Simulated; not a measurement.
# 2H-WSSe bilayer (AA) in a perpendicular field, part 3 of 3

What dipole does a perpendicular field induce in the 2H-WSSe bilayer (AA), and does the gap follow? A positive field points along +c.

Plane-wave DFT, PBE-D3(BJ), built-in PAW (the session's first sound run).

So far, gap along the path (eV): step 3 (atoms held, field 0) 1.09; step 5 (field -0.05 V/Å) 1.16; step 6 (field 0.1 V/Å) 0.958; step 7 (field 0.2 V/Å) 0.823; step 8 (field 0.3 V/Å) 0.688.

### 10. With spin-orbit coupling, k-mesh 12×12×1

This step: plane-wave DFT, PBE, fully relativistic PAW with spin-orbit coupling.

Heavy atoms split their bands by spin-orbit coupling, so this run uses fully relativistic files and two-component states.

File input.yaml:

```yaml
crystal:
  lattice:
    - [3.2185527548, 0.0, 0.0]
    - [-1.6092763774, 2.7873484491, 0.0]
    - [0.0, 0.0, 28.0968473508]
  atoms:
    - { symbol: Se, position: [0.3333333333, 0.6666666667, 0.3203206355] }
    - { symbol: W, position: [0.0, 0.0, 0.3815082174] }
    - { symbol: S, position: [0.3333333333, 0.6666666667, 0.4363588531] }
    - { symbol: Se, position: [0.3333333333, 0.6666666667, 0.5635899933] }
    - { symbol: W, position: [0.0, 0.0, 0.6247500255] }
    - { symbol: S, position: [0.3333333333, 0.6666666667, 0.6796793645] }
kpoints:
  mp_grid: { grid: [12, 12, 1] }
  band_path:
    path: [[0, 0, 0], [0.5, 0, 0], [0.33333333, 0.33333333, 0], [0, 0, 0]]
    npoints: 16
hamiltonian:
  xc: pbe
  pseudopotentials: { kind: paw_fr }
magnetization:
  noncollinear: true
  spin_orbit: true
scf:
  occupations: { method: fermi_dirac, width: 0.02585 }
  convergence: { dr2_threshold: 1.0e-09 }
efield:
  axis: 3
  dipole_correction: true
  ramp_position: 0.97
  ramp_width: 0.06
  amplitude: 0
output:
  write_potential: true
  write_density: true
  volumetric_format: npy
```

Command:

```sh
dft run input.yaml --threads 4 --pin off --max-ram 6144MiB --backend cpu --events-out ev --progress --plain --runs-dir out
```

Numbers of over 12 decimals in the logs are rounded to 6 here.

Log:

```text
[...]
non-collinear run that drives no moment, with spin-orbit: no starting moment large enough to seed its density (crystal.atoms[].spin), no starting occupations that ask for one, no magnetisation constraint and no magnetic field, so the semilocal B_xc is pinned to zero
Crystal: 6 atoms, lattice volume = 252.063 Å³
Basis set: ecut = 420 eV, 5001 PW (Γ)
Bands: 88, of which v1, the nominal top of the filled ones, is band 72 counted from 1 (71 counted from 0)
Symmetry: 6 space group operations + 6 with time reversal
[...]
k-points: 19 of 144 (time reversal used)
Projection manifold: j_resolved (fully-relativistic pseudo-atomic orbitals)
[...]
SCF iter   1: F=—  HF=-33566.221160 eV  |F-HF|=—  |Δ(HF+E_count)|=         —  Δρ=2.70e-2  dr2=2.77e0  dr2_m=0.00e0 (ungated)  ethr=3.10e-3  |M|=0.00e0 ∫|m|=0.00e0 μB  |m|>n=0.0e0 m-floor=0.0e0 τ_xc=0.0e0  β_m=0.30  p=0.000 e·Å  D=2.12e-6 V/Å  ΔV_dip=-0.00 eV  dr2_dipole=2.51e-1  V_vac-E_F(+/−)=5.68/5.68 eV  ⟨swp⟩=9.1  Hψ=8836  notcnv=0
[...]
spin=Noncollinear: Resta preconditioning applied to the charge; magnetization (m_x, m_y, m_z) channels mix plain (no charge-response kernel on spin).
SCF iter   2: F=—  HF=-33565.753331 eV  |F-HF|=—  |Δ(HF+E_count)|=   4.68e-1  Δρ=1.79e-2  dr2=9.85e-1  dr2_m=0.00e0 (ungated)  ethr=3.10e-3  |M|=0.00e0 ∫|m|=0.00e0 μB  |m|>n=0.0e0 m-floor=0.0e0 τ_xc=0.0e0  β_m=0.47  p=-0.072 e·Å  D=-5.19e-2 V/Å  ΔV_dip=1.46 eV  dr2_dipole=4.56e-4  V_vac-E_F(+/−)=6.13/4.67 eV  ⟨swp⟩=2.0  Hψ=2060  notcnv=0  defer=189
[...]
SCF iter  15: F=-33565.503863 eV  HF=-33565.503863 eV  |F-HF|=7.28e-12  |Δ(HF+E_count)|=  9.46e-11  Δρ=1.51e-7  dr2=1.20e-10  dr2_m=0.00e0 (ungated)  ethr=1.39e-12  |M|=0.00e0 ∫|m|=0.00e0 μB  |m|>n=0.0e0 m-floor=0.0e0 τ_xc=0.0e0  p=-0.071 e·Å  D=-5.07e-2 V/Å  ΔV_dip=1.42 eV  dr2_dipole=2.28e-12  V_vac-E_F(+/−)=5.17/3.75 eV  ⟨swp⟩=12.2  Hψ=6024  notcnv=0
SCF 1 converged in 15 iterations: F = -33565.503863 eV  dr2 = 1.20e-10
[...]
SCF converged after 15 iterations
Magnetization: |M| = 0.0000 μB,  M = (+0.0000, +0.0000, +0.0000) μB
Absolute magnetization: 0.0000 μB (∫|m|)
  site 0: m = (+0.0000, +0.0000, +0.0000) μB, |m| = 0.0000 μB  (R = 1.04 Å)
  site 1: m = (+0.0000, +0.0000, +0.0000) μB, |m| = 0.0000 μB  (R = 1.00 Å)
  site 2: m = (+0.0000, +0.0000, +0.0000) μB, |m| = 0.0000 μB  (R = 1.00 Å)
  site 3: m = (+0.0000, +0.0000, +0.0000) μB, |m| = 0.0000 μB  (R = 1.04 Å)
  site 4: m = (+0.0000, +0.0000, +0.0000) μB, |m| = 0.0000 μB  (R = 1.00 Å)
  site 5: m = (+0.0000, +0.0000, +0.0000) μB, |m| = 0.0000 μB  (R = 1.00 Å)
Free energy (F): -33565.503863 eV
[...]
Internal energy: -33565.503863 eV  (E = F + TS)
E sigma→0 (E₀):  -33565.503863 eV
Fermi energy:    3.363778 eV
Dipole field:    D = -0.050705 V/Å  (p = -0.070631 e·Å, saw-weighted, corrected)
Work function:   Φ+ = 5.1736 eV   Φ− = 3.7490 eV
[...]
--- Band table (eV; the first three rows and the last of 19) ---
  k-point 0: bands = [... 68 lower, 2.0580, 2.0580, 2.7616, 2.7616, 4.9833, 4.9833, 5.0716, 5.0716, ... 12 higher]
  k-point 1: bands = [... 68 lower, 2.0377, 2.0844, 2.6769, 2.7036, 4.7899, 4.8141, 4.9706, 4.9825, ... 12 higher]
  k-point 2: bands = [... 68 lower, 1.8404, 1.8624, 2.4025, 2.4345, 4.2122, 4.3275, 4.7362, 4.7985, ... 12 higher]
  k-point 18: bands = [... 68 lower, 1.8825, 2.3140, 2.5649, 2.9955, 3.8680, 3.9060, 4.5529, 4.5920, ... 12 higher]
```

It took 4.9 min on 4 threads of Arm Neoverse N1, shared host; peak memory 2.3 GiB.

Numbers from this step:

- dipole along the normal: -0.07063 e·Å
- gap along the path: 0.7655 eV
- smallest direct gap along the path: 0.8726 eV
- step between the vacuum levels: 1.425 eV
- ionisation energy, upper face: 5.542 eV
- electron affinity, upper face: 4.776 eV
- ionisation energy, lower face: 4.117 eV
- gap, the smaller of path and mesh: 0.7655 eV

Electronic bands along the path, in eV, zero at the Fermi level of the run, which the smearing sets inside the gap:

```tsv
point	band 69	band 70	band 71	band 72	band 73	band 74	band 75	band 76
Γ	-1.31	-1.31	-0.60	-0.60	1.62	1.62	1.71	1.71
halfway	-1.96	-1.94	-1.41	-1.39	0.64	0.81	1.27	1.29
M	-1.67	-1.67	-1.37	-1.37	1.38	1.38	1.81	1.81
halfway	-1.80	-1.46	-1.12	-0.77	1.04	1.23	1.72	1.80
K	-1.48	-1.05	-0.80	-0.37	0.50	0.54	1.19	1.23
halfway	-1.86	-1.76	-1.40	-1.17	0.40	0.58	1.10	1.22
Γ	-1.31	-1.31	-0.60	-0.60	1.62	1.62	1.71	1.71
```

The gap is 0.77 eV, with the valence edge 5.54 eV and the conduction edge 4.78 eV under the upper vacuum level.

### 11. With spin-orbit coupling, k-mesh 12×12×1, field 0.3 V/Å

The same in a field along the normal.

input.yaml, as its differences from that of step 10:

```diff
@@ -14,5 +14,3 @@
   mp_grid: { grid: [12, 12, 1] }
-  band_path:
-    path: [[0, 0, 0], [0.5, 0, 0], [0.33333333, 0.33333333, 0], [0, 0, 0]]
-    npoints: 16
+  band_path: { path: [[0, 0, 0], [0.12, 0, 0]], npoints: 24 }
 hamiltonian:
@@ -31,3 +29,3 @@
   ramp_width: 0.06
-  amplitude: 0
+  amplitude: 0.3
 output:
```

Log:

```text
[...]
Crystal: 6 atoms, lattice volume = 252.063 Å³
Basis set: ecut = 420 eV, 5001 PW (Γ)
Bands: 88, of which v1, the nominal top of the filled ones, is band 72 counted from 1 (71 counted from 0)
Symmetry: 6 space group operations + 6 with time reversal
[...]
k-points: 19 of 144 (time reversal used)
[...]
k-point 0: bands = [... 68 lower, 1.9179, 1.9179, 2.9391, 2.9391, 4.7664, 4.7664, 4.8631, 4.8631, ... 12 higher]
  k-point 1: bands = [... 68 lower, 1.9952, 2.0031, 2.8549, 2.8916, 4.5683, 4.5690, 4.7445, 4.7826, ... 12 higher]
  k-point 2: bands = [... 68 lower, 1.7921, 1.8192, 2.5928, 2.6314, 3.9715, 4.1056, 4.5315, 4.6474, ... 12 higher]
  k-point 18: bands = [... 68 lower, 1.6611, 2.0917, 2.7476, 3.1763, 3.6492, 3.6864, 4.7349, 4.7772, ... 12 higher]
[key lines of the parts left out:]
SCF converged after 14 iterations
Magnetization: |M| = 0.0000 μB,  M = (+0.0000, +0.0000, +0.0000) μB
Free energy (F): -33565.506877 eV
Fermi energy:    3.344424 eV
Dipole field:    D = 0.065273 V/Å  (p = 0.090924 e·Å, saw-weighted, corrected)
```

Elapsed: 3 min, on 4 threads; peak memory 2.2 GiB; 11 min of CPU time.

Numbers from this step:

```
dipole along the normal            : 0.09092 e·Å
gap along the path                 : 1.343 eV
smallest direct gap along the path : 1.475 eV
gap, the smaller of path and mesh  : 0.3652 eV
```

The dipole is 0.0909 e·Å, and the gap 0.365 eV.

### 12. Spin splitting near the zone centre

This step: plane-wave DFT, PBE, fully relativistic PAW with spin-orbit coupling; spin splitting near the zone centre.

Levels that meet at the zone centre are followed outwards; a split that grows in proportion to k gives the Rashba parameter as ΔE/2k.

This step gave:

```yaml
largest_split_over_2k_that_stays_linear_in_k: 0.5590 eV Å
```

Groups of levels that meet at the zone centre and whose split, tested at two k, grows in proportion to k or stays under 1 meV; groups that fail this test are left out. Spin splitting, by row:

```tsv
level at the first point (eV from the Fermi level)	states	split at k = 0.034 1/A (eV)	split over 2k (eV Å)
-1.73	2	0.0378	0.559
-0.4054	2	0.008	0.1183
1.729	2	0.0072	0.1065
```

### 13. Varying the input: hamiltonian.hubbard and hamiltonian.xc = "rpbe"

This step: plane-wave DFT, PBE-D3(BJ), built-in PAW, but for the change named below.

A run with a changed input: it repeats the earlier run at 0.05 V/Å with hamiltonian.hubbard to sites: [species: W, l: d, u_eff: 6.0], double_counting: fll and hamiltonian.xc from pbe to rpbe.

input.yaml, the sections that differ from step 11:

```yaml
kpoints:
  mp_grid: { grid: [18, 18, 1] }
  band_path:
    path: [[0, 0, 0], [0.5, 0, 0], [0.33333333, 0.33333333, 0], [0, 0, 0]]
    npoints: 16
hamiltonian:
  xc: rpbe
  dispersion: d3bj
  hubbard: { sites: [{ species: W, l: d, u_eff: 6.0 }], double_counting: fll }
scf:
  occupations: { method: fermi_dirac, width: 0.02585 }
  convergence: { dr2_threshold: 1.0e-10 }
efield:
  axis: 3
  dipole_correction: true
  ramp_position: 0.97
  ramp_width: 0.06
  amplitude: 0.05
# crystal, output: as in step 11
# magnetization: removed
```

Log:

```text
Se: projections on atomic orbitals take those of the free atom [Ar] 3d10 4s2 4p4, of charge +0.00 (hamiltonian.pseudopotentials.projection_atoms); the dataset's partial waves leave at most 2.3e-6 of an orbital's norm unspanned inside its sphere
W: projections on atomic orbitals take those of the free atom [Kr 4d10 4f14] 5s2 5p6 5d4 6s2, of charge +0.00 (hamiltonian.pseudopotentials.projection_atoms); the dataset's partial waves leave at most 6.5e-5 of an orbital's norm unspanned inside its sphere
S: projections on atomic orbitals take those of the free atom [Ne] 3s2 3p4, of charge +0.00 (hamiltonian.pseudopotentials.projection_atoms); the dataset's partial waves leave at most 1.6e-7 of an orbital's norm unspanned inside its sphere
[...]
Crystal: 6 atoms, lattice volume = 252.063 Å³
Basis set: ecut = 420 eV, 5001 PW (Γ)
Bands: 44, of which v1, the nominal top of the filled ones, is band 36 counted from 1 (35 counted from 0)
Symmetry: 6 space group operations
[...]
k-points: 37 of 324 (time reversal used)
[...]
SCF iter   1: F=—  HF=-33558.525426 eV  |F-HF|=—  |Δ(HF+E_count)|=         —  Δρ=3.24e-2  dr2=3.40e0  ethr=3.10e-3  p=0.031 e·Å  D=2.22e-2 V/Å  ΔV_dip=-0.62 eV  dr2_dipole=1.91e-1  V_vac-E_F(+/−)=5.52/4.85 eV  ⟨swp⟩=10.4  Hψ=7650  notcnv=0
[...]
SCF iter  16: F=-33558.297345 eV  HF=-33558.297345 eV  |F-HF|=1.09e-10  |Δ(HF+E_count)|=  8.00e-11  Δρ=1.04e-7  dr2=9.52e-11  ethr=1.00e-12  p=-0.046 e·Å  D=-3.31e-2 V/Å  ΔV_dip=0.93 eV  dr2_dipole=2.79e-11  V_vac-E_F(+/−)=5.79/3.57 eV  ⟨swp⟩=11.4  Hψ=6375  notcnv=0
SCF 1 converged in 16 iterations: F = -33558.297345 eV  dr2 = 9.52e-11
[...]
SCF converged after 16 iterations
Free energy (F): -33558.297345 eV
[...]
Internal energy: -33558.297345 eV  (E = F + TS)
E sigma→0 (E₀):  -33558.297345 eV
Entropy (-TS):   -0.000000 eV (-0.000 meV/atom)
Fermi energy:    3.140384 eV
Dipole field:    D = -0.033124 V/Å  (p = -0.046141 e·Å, saw-weighted, corrected)
Work function:   not extracted (applied field tilts the vacuum); planar V_es + V_field profile in the machine report
[...]
--- Band table (eV; the first three rows and the last of 37) ---
  k-point 0: bands = [... 32 lower, 1.7832, 1.8569, 1.8569, 2.4766, 5.2192, 5.2192, 5.3672, 5.3672, ... 4 higher]
  k-point 1: bands = [... 32 lower, 1.6357, 1.7795, 1.9355, 2.4555, 5.0911, 5.2005, 5.2260, 5.4192, ... 4 higher]
  k-point 2: bands = [... 32 lower, 1.4221, 1.5840, 1.9200, 2.3746, 4.6798, 5.0642, 5.1125, 5.5196, ... 4 higher]
  k-point 36: bands = [... 32 lower, -0.2037, 0.6545, 2.0574, 2.8374, 3.4429, 4.2235, 5.3428, 5.8607, ... 4 higher]
Occupation matrices written to <dir>
```

The job ended after 55 s (4 threads; peak memory 1 GiB).

This step gave:

```yaml
dipole_along_the_normal: -0.04614 e·Å
gap_along_the_path: 0.6054 eV
smallest_direct_gap_along_the_path: 0.6054 eV
gap_the_smaller_of_path_and_mesh: 0.6054 eV
```

Electronic bands along the path, in eV, zero at the Fermi level of the run, which the smearing sets inside the gap:

```tsv
point	band 33	band 34	band 35	band 36	band 37	band 38	band 39	band 40
Γ	-1.36	-1.28	-1.28	-0.66	2.08	2.08	2.23	2.23
halfway	-2.31	-1.80	-1.79	-1.35	0.90	1.49	1.71	2.27
M	-2.04	-1.97	-1.36	-1.20	1.65	1.72	2.43	2.48
halfway	-2.96	-2.33	-1.51	-0.73	1.06	1.83	2.24	2.74
K	-3.34	-2.49	-1.08	-0.30	0.30	1.08	2.20	2.72
halfway	-2.40	-1.99	-1.59	-1.11	0.70	1.46	1.55	2.17
Γ	-1.36	-1.28	-1.28	-0.66	2.08	2.08	2.23	2.23
```

```tsv
quantity	this run	earlier run	difference
dipole along the normal (e·Å)	-0.04614	-0.04351	-0.0026
gap along the path (eV)	0.6054	1.026	-0.42
smallest direct gap along the path (eV)	0.6054	1.075	-0.47
```

What moves beyond 0.01 in its unit (for the dipole 0.5 % and 5e-5 e·Å): smallest direct gap along the path (-0.47 eV), gap along the path (-0.42 eV) and dipole along the normal (-0.00263 e·Å).

### 14. Varying the input: efield.amplitude = -0.05

This step: plane-wave DFT, PBE-D3(BJ), built-in PAW.

Another changed input: it repeats the earlier run at 0.05 V/Å with efield.amplitude from 0.05 to -0.05.

input.yaml, as its differences from that of step 13:

```diff
@@ -18,5 +18,4 @@
 hamiltonian:
-  xc: rpbe
+  xc: pbe
   dispersion: d3bj
-  hubbard: { sites: [{ species: W, l: d, u_eff: 6.0 }], double_counting: fll }
 scf:
@@ -29,3 +28,3 @@
   ramp_width: 0.06
-  amplitude: 0.05
+  amplitude: -0.05
 output:
```

Log:

```text
[...]
Crystal: 6 atoms, lattice volume = 252.063 Å³
Basis set: ecut = 420 eV, 5001 PW (Γ)
Bands: 44, of which v1, the nominal top of the filled ones, is band 36 counted from 1 (35 counted from 0)
Symmetry: 6 space group operations
[...]
k-points: 37 of 324 (time reversal used)
[...]
SCF iter   1: F=—  HF=-33518.895737 eV  |F-HF|=—  |Δ(HF+E_count)|=         —  Δρ=2.72e-2  dr2=2.75e0  ethr=3.10e-3  p=-0.031 e·Å  D=-2.21e-2 V/Å  ΔV_dip=0.62 eV  dr2_dipole=2.39e-1  V_vac-E_F(+/−)=5.30/5.98 eV  ⟨swp⟩=10.2  Hψ=7594  notcnv=0
[...]
SCF iter  16: F=-33518.176931 eV  HF=-33518.176931 eV  |F-HF|=1.09e-10  |Δ(HF+E_count)|=  8.00e-11  Δρ=5.00e-8  dr2=1.07e-11  ethr=1.00e-12  p=-0.097 e·Å  D=-6.97e-2 V/Å  ΔV_dip=1.96 eV  dr2_dipole=2.14e-13  V_vac-E_F(+/−)=4.84/4.18 eV  ⟨swp⟩=11.4  Hψ=4424  notcnv=0
SCF 1 converged in 16 iterations: F = -33518.176931 eV  dr2 = 1.07e-11
[...]
SCF converged after 16 iterations
Free energy (F): -33518.176931 eV
[...]
Internal energy: -33518.176931 eV  (E = F + TS)
E sigma→0 (E₀):  -33518.176931 eV
Fermi energy:    3.300773 eV
Dipole field:    D = -0.069732 V/Å  (p = -0.097136 e·Å, saw-weighted, corrected)
Work function:   not extracted (applied field tilts the vacuum); planar V_es + V_field profile in the machine report
[...]
--- Band table (eV; the first three rows and the last of 37) ---
  k-point 0: bands = [... 32 lower, 1.5294, 1.5294, 2.0391, 2.6823, 5.1001, 5.1001, 5.3527, 5.3527, ... 4 higher]
  k-point 1: bands = [... 32 lower, 1.4564, 1.4873, 2.0536, 2.6555, 5.0292, 5.1404, 5.1525, 5.3334, ... 4 higher]
  k-point 2: bands = [... 32 lower, 1.2777, 1.3915, 2.0243, 2.5571, 4.6930, 4.9199, 5.0841, 5.3851, ... 4 higher]
  k-point 36: bands = [... 32 lower, -0.2971, 0.4216, 2.1239, 2.7348, 3.9474, 4.5619, 5.1351, 5.8211, ... 4 higher]
```

It took 51 s on 4 threads; peak memory 0.82 GiB; 2.6 min of CPU time.

Numbers from this step:

- gap on the k-mesh: 1.160 eV
- dipole along the normal: -0.09714 e·Å
- gap along the path: 1.160 eV
- smallest direct gap along the path: 1.213 eV
- gap, the smaller of path and mesh: 1.160 eV

Electronic bands along the path, in eV, zero at the Fermi level of the run, which the smearing sets inside the gap:

```tsv
point	band 33	band 34	band 35	band 36	band 37	band 38	band 39	band 40
Γ	-1.77	-1.77	-1.26	-0.62	1.80	1.80	2.05	2.05
halfway	-2.36	-2.11	-1.91	-1.41	0.84	1.37	1.47	1.99
M	-2.13	-2.07	-1.51	-1.47	1.58	1.85	2.19	2.40
halfway	-3.24	-2.69	-1.53	-0.92	1.26	1.86	2.15	2.41
K	-3.60	-2.88	-1.18	-0.57	0.65	1.26	1.83	2.52
halfway	-2.61	-2.08	-1.77	-1.28	0.59	1.22	1.46	1.82
Γ	-1.77	-1.77	-1.26	-0.62	1.80	1.80	2.05	2.05
```

```tsv
quantity	this run	earlier run	difference
dipole along the normal (e·Å)	-0.09714	-0.04351	-0.054
gap along the path (eV)	1.160	1.026	0.13
smallest direct gap along the path (eV)	1.213	1.075	0.14
gap on the k-mesh (eV)	1.160	1.026	0.13
```

The applied field differs, and the slope found earlier predicts a dipole of -0.0972 e·Å; this run gives -0.0971 e·Å, in line with it.

Besides the dipole, what moves beyond 0.01 in its unit (for the dipole 0.5 % and 5e-5 e·Å): smallest direct gap along the path (+0.138 eV), gap along the path (+0.135 eV) and gap on the k-mesh (+0.135 eV).

### 15. Summary of results

| Quantity | Value |
| --- | --- |
| gap without field | 1.09 eV |
| ionisation energy, upper face | 5.77 eV |
| electron affinity, upper face | 4.67 eV |
| step between the vacuum levels | 1.42 eV |
| equivalent conductor thickness, atoms held | 10.8 Å |
| largest split over 2k that stays linear in k at 0.3 V/Å | 0.559 eV Å |

What this shows: The induced dipole equals that of a perfect conductor 10.82 Å thick, while the outer atoms lie 10.10 Å apart; an out-of-plane ε follows only once a thickness t is chosen, by 1 − 1/ε = 10.82 Å / t. The two faces differ: the vacuum level above lies 1.42 eV higher than the one below. The gap goes from 1.09 eV to 0.69 eV at 0.3 V/Å. With the field reversed the gap is 1.16 eV at -0.05 V/Å. Semilocal functionals give gaps that are too small, and excitons are not included. The field series itself is without spin-orbit coupling.

[Logs are printed without paths, hosts, clocks, repeated set-up lines and the standing remarks that a program may print on its own settings, such as how far it seeks lower states.]

[Hosts, paths, dates, database ids (printed as entryN), source tags and the programs' standing remarks are cut or masked in the printed files.]

[Maps of the electrostatic potential energy from the program leave out the sawtooth potential of an applied field or a dipole correction, so their vacuum need not be flat; planar profiles and work functions include it.]
